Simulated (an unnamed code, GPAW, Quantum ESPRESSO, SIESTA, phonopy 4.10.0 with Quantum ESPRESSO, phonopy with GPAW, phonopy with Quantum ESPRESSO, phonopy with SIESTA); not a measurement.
## AgGeI3 (Pm-3m): frozen phonons in the unit cell

Wanted: relaxed cell and Γ modes of AgGeI3 (Pm-3m), from more than one program.

Method: DFT LDA, scalar-relativistic, plane waves, JTH PAW pseudopotentials (first level), in Quantum ESPRESSO 7.5.

The structure was built from a prototype and need not be the compound's stable phase.

**1. The starting structure**

It takes space group Pm-3m (No. 221, cubic). The conventional cell has a = 6.076 Å, b = 6.076 Å, c = 6.076 Å, α = 90.00°, β = 90.00°, γ = 90.00°. Nearest to Ag lie 12 I at 4.30 Å. Nearest to Ge lie 6 I at 3.04 Å. Nearest to I lie 2 Ge at 3.04 Å. Farther neighbours and most contacts between anions are not listed.

**2. A probe with smearing**

A cheap run with smearing and empty bands tells whether the crystal has a gap, which sets the smearing width and the k meshes later on.

This step: DFT LDA, scalar-relativistic, plane waves, PAW; PAW set soft_1 (unnamed code).

input.yaml

```yaml
crystal:
  lattice:
    - [6.076, 0.0, 0.0]
    - [0.0, 6.076, 0.0]
    - [0.0, 0.0, 6.076]
  atoms:
    - { symbol: Ag, position: [0.0, 0.0, 0.0] }
    - { symbol: Ge, position: [0.5, 0.5, 0.5] }
    - { symbol: I, position: [0.5, 0.5, 0.0] }
    - { symbol: I, position: [0.5, 0.0, 0.5] }
    - { symbol: I, position: [0.0, 0.5, 0.5] }
kpoints:
  mp_grid: { grid: [4, 4, 4] }
hamiltonian:
  xc: lda
  pseudopotentials: { kind: paw, paw: { folder: soft_1 }, xc_functional: pbe }
scf:
  occupations: { method: gaussian, width: 0.1 }
output:
  forces: true
  stress: true
  eigenvalues: true
```

On the command line:

```bash
dft run input.yaml --threads 4 --pin off --max-ram 9216MiB --backend cpu --events-out ev --progress --plain --runs-dir out
```

Numbers of over 12 decimals in the logs are rounded to 6 here.

The log of the run:

```text
Engine: dft, aarch64-unknown-linux-gnu
Pseudopotentials: kind: paw
Pseudopotential: Ag, paw, valence charge 19, recommended cutoff 420 eV (normal), soft_1/Ag.paw
Pseudopotential: Ge, paw, valence charge 14, recommended cutoff 420 eV (normal), soft_1/Ge.paw
Pseudopotential: I, paw, valence charge 17, recommended cutoff 420 eV (normal), soft_1/I.paw
Functional definition: SPW92
  exchange = slater_x
  correlation = pw_c
Crystal: 5 atoms, lattice volume = 224.312 Å³
Basis set: ecut = 420 eV, 4385 PW (Γ)
Bands: 51, of which v1, the nominal top of the filled ones, is band 42 counted from 1 (41 counted from 0)
Symmetry: 48 space group operations
Space group: Pm-3m (ITA 221), of the structure as read, at distance tolerance 6.1e-5 Å
k-points: 10 of 64
Non-local potential: Ag, projectors of the file, l = 0: 3, l = 1: 2, l = 2: 2, l = 3: 1
Non-local potential: Ge, projectors of the file, l = 0: 2, l = 1: 2, l = 2: 3, l = 3: 1
[...]
--- Forces (eV/Å), atoms counted from 1 ---
  atom   1  Ag    -0.00000000     0.00000000     0.00000000
  atom   2  Ge     0.00000000    -0.00000000    -0.00000000
  atom   3  I      0.00000000    -0.00000000     0.00000000
  atom   4  I      0.00000000    -0.00000000    -0.00000000
  atom   5  I      0.00000000    -0.00000000    -0.00000000
  max |Σ_I F_I| component: 6.13e-29 eV/Å
--- Stress (GPa, compression-positive) ---
       -3.853113       0.000000       0.000000
       -0.000000      -3.853113      -0.000000
        0.000000       0.000000      -3.853113
  P = ⅓ Tr σ = -3.8531 GPa (-38.531 kbar)
--- Band table (eV; the first three rows and the last of 10) ---
  k-point 0: bands = [... 38 lower, 2.4014, 2.4482, 2.4482, 2.4482, 3.2104, 8.3073, 8.3073, 8.3073, ... 3 higher]
  k-point 1: bands = [... 38 lower, 2.2240, 2.3476, 2.4618, 2.4618, 3.8302, 6.6404, 7.7472, 8.1515, ... 3 higher]
  k-point 2: bands = [... 38 lower, 2.2968, 2.4968, 2.4968, 2.6165, 3.9265, 5.2922, 6.9076, 8.2293, ... 3 higher]
  k-point 9: bands = [... 38 lower, 3.0507, 3.0507, 3.0507, 3.3484, 3.5666, 4.3026, 4.3026, 4.3026, ... 3 higher]
[key lines of the parts left out:]
SCF converged after 10 iterations
Free energy (F): -33739.480976 eV
Fermi energy:    3.301163 eV
```

Elapsed: 3.1 s, on 4 threads of Arm Neoverse V1, shared host; peak memory 0.6 GiB; 9.6 s of CPU time.

Numbers from this step:

* pressure: -3.853 GPa
* volume per atom: 44.86 Å³
* gap on the k-mesh: 0 eV

No gap opens on this mesh, so smearing is kept; the start stands at -3.9 GPa.

**3. The level's own cell, Quantum ESPRESSO LDA**

A level has its own equilibrium cell, which is sought here; levels that aren't relaxed below take the first one's cell. Plane waves with JTH PAW potentials: the basis doesn't move with the atoms and converges with the cutoff.

This step: DFT LDA, scalar-relativistic, plane waves, JTH PAW pseudopotentials (Quantum ESPRESSO 7.5).

relax.py

```python
import os
import numpy as np
from ase.io import read, write
from ase.calculators.espresso import Espresso, EspressoProfile
from ase.constraints import FixSymmetry
from ase.optimize import BFGS
from ase.filters import FrechetCellFilter

def calculator(label):
    return Espresso(profile=EspressoProfile(command='mpirun -n 4 pw.x -nk 4', pseudo_dir=os.path.abspath('pseudo')), directory=label,
                    pseudopotentials={'Ag': 'Ag.upf', 'Ge': 'Ge.upf', 'I': 'I.upf'}, kpts=(6, 6, 6),
                    input_data=dict(ecutwfc=68.0, ecutrho=340.0, occupations='smearing', smearing='fd', degauss=0.00735, conv_thr=1e-10,
                                    mixing_beta=0.7, electron_maxstep=200, tprnfor=True, tstress=True, disk_io='none'))

atoms = read('POSCAR')
atoms.set_constraint(FixSymmetry(atoms, symprec=1e-3))
atoms.calc = calculator('relax')
opt = BFGS(FrechetCellFilter(atoms), trajectory='relax.traj')
if not opt.run(fmax=0.002, steps=80):
    raise RuntimeError('relaxation not converged')
print('cell', atoms.cell.cellpar().round(4), 'volume per atom', round(atoms.get_volume() / len(atoms), 4))
```

POSCAR

```
Ag Ge I 
 1.0000000000000000
     6.0759999999999996    0.0000000000000000    0.0000000000000000
     0.0000000000000000    6.0759999999999996    0.0000000000000000
     0.0000000000000000    0.0000000000000000    6.0759999999999996
 Ag  Ge  I  
   1   1   3
Direct
  0.0000000000000000  0.0000000000000000  0.0000000000000000
  0.5000000000000000  0.5000000000000000  0.5000000000000000
  0.5000000000000000  0.5000000000000000  0.0000000000000000
  0.5000000000000000  0.0000000000000000  0.5000000000000000
  0.0000000000000000  0.5000000000000000  0.5000000000000000
```

On the command line:

```bash
python relax.py
```

The log of the run:

```text
[clock times left out]
Step          Energy          fmax
BFGS:    0   -23903.828239        1.112894
BFGS:    1   -23903.880466        1.086743
BFGS:    2   -23904.416314        0.687247
BFGS:    3   -23904.668188        0.130880
BFGS:    4   -23904.674683        0.031482
BFGS:    5   -23904.675224        0.000345
cell [ 5.5488  5.5488  5.5488 90.     90.     90.    ] volume per atom 34.1686
```

Relaxation path:

| step | energy less that of the first step (eV) | volume (Å³) |
| --- | --- | --- |
| 1 | 0.0000 | 224.31 |
| 2 | -0.0522 | 222.18 |
| 3 | -0.5881 | 197.06 |
| 4 | -0.8399 | 174.78 |
| 5 | -0.8464 | 169.91 |
| 6 | -0.8470 | 170.84 |

| conventional cell, symmetrised | before | after | change |
| --- | --- | --- | --- |
| a (Å) | 6.076 | 5.549 | -8.7 % |
| b (Å) | 6.076 | 5.549 | -8.7 % |
| c (Å) | 6.076 | 5.549 | -8.7 % |
| volume (Å³/atom) | 44.86 | 34.17 | -23.8 % |

Final coordinates:

```xyz
5
Lattice="5.5488 0.0000 0.0000 0.0000 5.5488 0.0000 0.0000 0.0000 5.5488" Properties=species:S:1:pos:R:3 pbc="T T T"
Ag    0.0000    0.0000    0.0000
Ge    2.7744    2.7744    2.7744
I     2.7744    2.7744    0.0000
I     2.7744    0.0000    2.7744
I     0.0000    2.7744    2.7744
```

Worked out from the results:

- volume per atom: 34.17 Å³

The cutoff is raised for this step, since the stress converges more slowly than the forces and a low one would shrink the cell.

**4. Forces on displaced atoms, Quantum ESPRESSO LDA (own cell)**

At the zone centre all cells move alike, so single atoms of the unit cell are moved, by 0.01 Å along the few directions that symmetry leaves unlike.

forces.py

```python
import os
import numpy as np
from ase.io import read, write
from ase.calculators.espresso import Espresso, EspressoProfile
from glob import glob

def calculator(label):
    return Espresso(profile=EspressoProfile(command='mpirun -n 4 pw.x -nk 4', pseudo_dir=os.path.abspath('pseudo')), directory=label,
                    pseudopotentials={'Ag': 'Ag.upf', 'Ge': 'Ge.upf', 'I': 'I.upf'}, kpts=(6, 6, 6),
                    input_data=dict(ecutwfc=50.0, ecutrho=250.0, occupations='smearing', smearing='fd', degauss=0.00735, conv_thr=1e-10,
                                    mixing_beta=0.7, electron_maxstep=200, tprnfor=True, tstress=False, disk_io='none'))

forces = []
for name in sorted(glob('POSCAR-*')):
    atoms = read(name, format='vasp')
    atoms.calc = calculator(name.replace('POSCAR', 'disp'))
    forces.append(atoms.get_forces())
    print(name, 'energy', round(atoms.get_potential_energy(), 6), 'eV  largest force', round(float(abs(forces[-1]).max()), 5), 'eV/A', flush=True)
np.save('forces.npy', np.array(forces))
```

POSCAR

```
Ag Ge I 
 1.0000000000000000
     5.5488003999999975    0.0000000000000000    0.0000000000000000
     0.0000000000000000    5.5488003999999975    0.0000000000000000
     0.0000000000000000    0.0000000000000000    5.5488003999999975
 Ag  Ge  I  
   1   1   3
Direct
  0.0000000000000000  0.0000000000000000  0.0000000000000000
  0.5000000000000000  0.5000000000000000  0.5000000000000000
  0.5000000000000000  0.5000000000000000  0.0000000000000000
  0.5000000000000000  0.0000000000000000  0.5000000000000000
  0.0000000000000000  0.5000000000000000  0.5000000000000000
```

displace.py

```python
import phonopy
from phonopy.interface.calculator import read_crystal_structure, write_supercells_with_displacements

cell, info = read_crystal_structure('POSCAR', interface_mode='vasp')
ph = phonopy.Phonopy(cell, supercell_matrix=[1, 1, 1], primitive_matrix='P')
ph.generate_displacements(distance=0.01)
write_supercells_with_displacements('vasp', ph.supercell, ph.supercells_with_displacements)
ph.save('phonopy_disp.yaml')
print(len(ph.supercells_with_displacements), 'displaced supercells of', len(ph.supercell), 'atoms')
```

On the command line:

```bash
python displace.py
python forces.py
```

The log of the run:

```text
POSCAR-001 energy -23904.669127 eV  largest force 0.01304 eV/A
POSCAR-002 energy -23904.669048 eV  largest force 0.01545 eV/A
POSCAR-003 energy -23904.668962 eV  largest force 0.02946 eV/A
```

The largest force components lie between 0.013 and 0.029 eV/Å. The forces are taken at 50 Ry, well under the cutoff of the relaxation, so they carry a larger basis error.

**5. Force constants by phonopy, Quantum ESPRESSO LDA (own cell)**

Forces over shifts give the constants, symmetry fills in the rest, and the drift of the forces is removed so that the acoustic modes vanish at Γ.

phonons.py

```python
import numpy as np
import phonopy

ph = phonopy.load('phonopy_disp.yaml', produce_fc=False, is_nac=False)
f = np.load('forces.npy')
ph.forces = f - f.mean(axis=1, keepdims=True)
ph.produce_force_constants()
ph.symmetrize_force_constants()
ph.run_qpoints([[0, 0, 0]])
print('THz', np.round(ph.qpoints.frequencies[0], 3))
ph.set_irreps([0, 0, 0], degeneracy_tolerance=0.05)
ph.show_irreps()
```

On the command line:

```bash
python phonons.py
```

The log of the run:

```text
THz [-2.078 -2.078 -2.078 -1.042 -1.042 -1.042 -0.92  -0.92  -0.92  -0.
 -0.     0.     3.4    3.4    3.4  ]

-------------------------------
  Irreducible representations
-------------------------------
q-point: [0. 0. 0.]
Point group: m-3m
Point group at q-point: m-3m

Original rotation matrices:

     1         2         3         4         5         6
 --------  --------  --------  --------  --------  --------
  1  0  0  -1  0  0   0 -1  0   0  1  0  -1  0  0   1  0  0
  0  1  0   0 -1  0   1  0  0  -1  0  0   0 -1  0   0  1  0
  0  0  1   0  0 -1   0  0  1   0  0 -1   0  0  1   0  0 -1

     7         8         9        10        11        12
 --------  --------  --------  --------  --------  --------
  0  1  0   0 -1  0   1  0  0  -1  0  0   0 -1  0   0  1  0
 -1  0  0   1  0  0   0 -1  0   0  1  0  -1  0  0   1  0  0
  0  0  1   0  0 -1   0  0 -1   0  0  1   0  0 -1   0  0  1

    13        14        15        16        17        18
 --------  --------  --------  --------  --------  --------
 -1  0  0   1  0  0   0  1  0   0 -1  0   0  0  1   0  0 -1
  0  1  0   0 -1  0   1  0  0  -1  0  0   1  0  0  -1  0  0
  0  0 -1   0  0  1   0  0 -1   0  0  1   0  1  0   0 -1  0

    19        20        21        22        23        24
 --------  --------  --------  --------  --------  --------
  0  0  1   0  0 -1   0  0  1   0  0 -1   0  0  1   0  0 -1
  0 -1  0   0  1  0  -1  0  0   1  0  0   0  1  0   0 -1  0
  1  0  0  -1  0  0   0 -1  0   0  1  0  -1  0  0   1  0  0

    25        26        27        28        29        30
 --------  --------  --------  --------  --------  --------
  0  0 -1   0  0  1   0  0 -1   0  0  1   0  0 -1   0  0  1
  1  0  0  -1  0  0   0 -1  0   0  1  0  -1  0  0   1  0  0
  0 -1  0   0  1  0  -1  0  0   1  0  0   0  1  0   0 -1  0

    31        32        33        34        35        36
 --------  --------  --------  --------  --------  --------
  0  0 -1   0  0  1   0  1  0   0 -1  0   1  0  0  -1  0  0
[...]
37        38        39        40        41        42
 --------  --------  --------  --------  --------  --------
[...]
43        44        45        46        47        48
 --------  --------  --------  --------  --------  --------
[...]
Transformation matrix:

 1.000  0.000  0.000
 0.000  1.000  0.000
 0.000  0.000  1.000

Rotation matrices after transformation matrix:

     E         i        C4        S4       C4^2       sgh
 --------  --------  --------  --------  --------  --------
[...]
C4        S4       C4^2       sgh       C2        sgd
 --------  --------  --------  --------  --------  --------
[...]
C4^2       sgh       C2        sgd       C3        S6
 --------  --------  --------  --------  --------  --------
[...]
C2        sgd       C3        S6        C4        S4
 --------  --------  --------  --------  --------  --------
[...]
C3        S6        C2        sgd       C3        S6
 --------  --------  --------  --------  --------  --------
[...]
C4        S4        C3        S6        C4        S4
 --------  --------  --------  --------  --------  --------
[...]
0  1  0   0 -1  0   0  0  1   0  0 -1   0  0  1   0  0 -1
  1  0  0  -1  0  0   1  0  0  -1  0  0   0 -1  0   0  1  0

    C3        S6        C2        sgd       C3        S6
 --------  --------  --------  --------  --------  --------
  0 -1  0   0  1  0  -1  0  0   1  0  0   0 -1  0   0  1  0
  0  0  1   0  0 -1   0  0  1   0  0 -1   0  0 -1   0  0  1
 -1  0  0   1  0  0   0  1  0   0 -1  0   1  0  0  -1  0  0

    C2        sgd       C3        S6        C4        S4
 --------  --------  --------  --------  --------  --------
 -1  0  0   1  0  0   0  1  0   0 -1  0   1  0  0  -1  0  0
  0  0 -1   0  0  1   0  0 -1   0  0  1   0  0 -1   0  0  1
  0 -1  0   0  1  0  -1  0  0   1  0  0   0  1  0   0 -1  0

Character table:

  1 (  -2.078): T1u
    ( 3,   0.0) ( 3, 180.0) ( 1,   0.0) ( 1, 180.0) ( 1, 180.0) ( 1,   0.0)
    ( 1,   0.0) ( 1, 180.0) ( 1, 180.0) ( 1,   0.0) ( 1, 180.0) ( 1,   0.0)
    ( 1, 180.0) ( 1,   0.0) ( 1, 180.0) ( 1,   0.0) ( 0,   0.0) ( 0,   0.0)
    ( 1, 180.0) ( 1,   0.0) ( 0,   0.0) ( 0,   0.0) ( 1,   0.0) ( 1, 180.0)
    ( 0,   0.0) ( 0,   0.0) ( 1, 180.0) ( 1,   0.0) ( 0,   0.0) ( 0,   0.0)
    ( 1,   0.0) ( 1, 180.0) ( 0,   0.0) ( 0,   0.0) ( 1,   0.0) ( 1, 180.0)
    ( 0,   0.0) ( 0,   0.0) ( 1, 180.0) ( 1,   0.0) ( 0,   0.0) ( 0,   0.0)
    ( 1, 180.0) ( 1,   0.0) ( 0,   0.0) ( 0,   0.0) ( 1,   0.0) ( 1, 180.0)

  4 (  -1.042): T1u
    ( 3,   0.0) ( 3, 180.0) ( 1,   0.0) ( 1, 180.0) ( 1, 180.0) ( 1,   0.0)
    ( 1,   0.0) ( 1, 180.0) ( 1, 180.0) ( 1,   0.0) ( 1, 180.0) ( 1,   0.0)
    ( 1, 180.0) ( 1,   0.0) ( 1, 180.0) ( 1,   0.0) ( 0,   0.0) ( 0,   0.0)
    ( 1, 180.0) ( 1,   0.0) ( 0,   0.0) ( 0,   0.0) ( 1,   0.0) ( 1, 180.0)
    ( 0,   0.0) ( 0,   0.0) ( 1, 180.0) ( 1,   0.0) ( 0,   0.0) ( 0,   0.0)
    ( 1,   0.0) ( 1, 180.0) ( 0,   0.0) ( 0,   0.0) ( 1,   0.0) ( 1, 180.0)
    ( 0,   0.0) ( 0,   0.0) ( 1, 180.0) ( 1,   0.0) ( 0,   0.0) ( 0,   0.0)
    ( 1, 180.0) ( 1,   0.0) ( 0,   0.0) ( 0,   0.0) ( 1,   0.0) ( 1, 180.0)

  7 (  -0.920): T2u
[...]
10 (  -0.000): T1u
[...]
13 (   3.400): T1u
    ( 3,   0.0) ( 3, 180.0) ( 1,   0.0) ( 1, 180.0) ( 1, 180.0) ( 1,   0.0)
    ( 1,   0.0) ( 1, 180.0) ( 1, 180.0) ( 1,   0.0) ( 1, 180.0) ( 1,   0.0)
    ( 1, 180.0) ( 1,   0.0) ( 1, 180.0) ( 1,   0.0) ( 0,   0.0) ( 0,   0.0)
    ( 1, 180.0) ( 1,   0.0) ( 0,   0.0) ( 0,   0.0) ( 1,   0.0) ( 1, 180.0)
    ( 0,   0.0) ( 0,   0.0) ( 1, 180.0) ( 1,   0.0) ( 0,   0.0) ( 0,   0.0)
    ( 1,   0.0) ( 1, 180.0) ( 0,   0.0) ( 0,   0.0) ( 1,   0.0) ( 1, 180.0)
    ( 0,   0.0) ( 0,   0.0) ( 1, 180.0) ( 1,   0.0) ( 0,   0.0) ( 0,   0.0)
    ( 1, 180.0) ( 1,   0.0) ( 0,   0.0) ( 0,   0.0) ( 1,   0.0) ( 1, 180.0)
```

Numbers from this step:

- highest optical zone-centre mode (no LO-TO term): 113.4 cm⁻¹
- lowest optical zone-centre mode: -69.31 cm⁻¹

No LO-TO term; unit eigenvectors of the mass-weighted matrix. Modes at Γ, with each element's share of the kinetic energy (negative means imaginary):

| mode | frequency (cm⁻¹) | symmetry | Ag % | Ge % | I % |
| --- | --- | --- | --- | --- | --- |
| 1 | -69.3 | T1u | 64 | 4 | 31 |
| 2 | -69.3 | T1u | 64 | 4 | 31 |
| 3 | -69.3 | T1u | 64 | 4 | 31 |
| 4 | -34.8 | T1u | 16 | 67 | 17 |
| 5 | -34.8 | T1u | 16 | 67 | 17 |
| 6 | -34.8 | T1u | 16 | 67 | 17 |
| 7 | -30.7 | T2u | 0 | 0 | 100 |
| 8 | -30.7 | T2u | 0 | 0 | 100 |
| 9 | -30.7 | T2u | 0 | 0 | 100 |
| 10 | 0.0 | T1u | 19 | 13 | 68 |
| 11 | 0.0 | T1u | 19 | 13 | 68 |
| 12 | 0.0 | T1u | 19 | 13 | 68 |
| 13 | 113.4 | T1u | 0 | 16 | 84 |
| 14 | 113.4 | T1u | 0 | 16 | 84 |
| 15 | 113.4 | T1u | 0 | 16 | 84 |

Displacements in mode 1 (-69.3 cm⁻¹), the largest set to 1:
```
Ag1  0.00 -0.31  1.00
Ge2  0.00 -0.10  0.32
I3   0.00  0.13 -0.15
I4   0.00  0.05 -0.44
I5   0.00  0.13 -0.44
```

Displacements in mode 13 (113.4 cm⁻¹), the largest set to 1:
```
Ag1  0.00  0.01 -0.02
Ge2  0.00  0.45 -0.62
I3   0.00  0.23  1.00
I4   0.00 -0.73 -0.31
I5   0.00  0.23 -0.31
```

The lowest optical mode at Γ is imaginary, 69i cm⁻¹.

**6. Relaxing the cell, GPAW LDA**

A level has its own equilibrium cell, which is sought here; levels that aren't relaxed below take the first one's cell. Plane waves don't move with the atoms and converge with the cutoff; the PAW setups add fixed atomic parts.

This step: DFT LDA, scalar-relativistic, plane waves, GPAW PAW setups (GPAW 26.7.0).

relax.py

```python
import os
import numpy as np
from ase.io import read, write
from gpaw import GPAW, PW, FermiDirac
from ase.constraints import FixSymmetry
from ase.optimize import BFGS
from ase.filters import FrechetCellFilter

def calculator(label):
    return GPAW(mode=PW(650), xc='LDA', kpts={'size': (6, 6, 6), 'gamma': True}, occupations=FermiDirac(0.1),
                convergence={'forces': 1e-4, 'density': 1e-7}, maxiter=200, txt=label + '.txt')

atoms = read('POSCAR')
atoms.set_constraint(FixSymmetry(atoms, symprec=1e-3))
atoms.calc = calculator('relax')
opt = BFGS(FrechetCellFilter(atoms), trajectory='relax.traj')
if not opt.run(fmax=0.002, steps=80):
    raise RuntimeError('relaxation not converged')
print('cell', atoms.cell.cellpar().round(4), 'volume per atom', round(atoms.get_volume() / len(atoms), 4))
```

POSCAR is that of step 4.

On the command line:

```bash
mpirun -n 4 gpaw python relax.py
```

The log of the run:

```text
[clock times left out]
Step          Energy          fmax
BFGS:    0      -13.819507        0.008889
BFGS:    1      -13.819515        0.008428
BFGS:    2      -13.819559        0.000090
cell [ 5.5515  5.5515  5.5515 90.     90.     90.    ] volume per atom 34.2189
cell [ 5.5515  5.5515  5.5515 90.     90.     90.    ] volume per atom 34.2189
cell [ 5.5515  5.5515  5.5515 90.     90.     90.    ] volume per atom 34.2189
cell [ 5.5515  5.5515  5.5515 90.     90.     90.    ] volume per atom 34.2189
```

Little changed from the start: no atom moved by 0.005 Å and no cell edge by 0.1 %.

Numbers from this step:

* volume per atom: 34.22 Å³

Its volume is 0.1 % above that of the first level. The cutoff is raised for this step, since the stress converges more slowly than the forces and a low one would shrink the cell.

[end of part 1 of 3]

[Host names and launcher messages were left out of these logs when they were recorded.]

[Logs are printed without paths, hosts, clocks, repeated set-up lines and the standing remarks that a program may print on its own settings, such as how far it seeks lower states.]

[Hosts, paths, dates, database ids (printed as entryN), source tags and the programs' standing remarks are cut or masked in the printed files.]
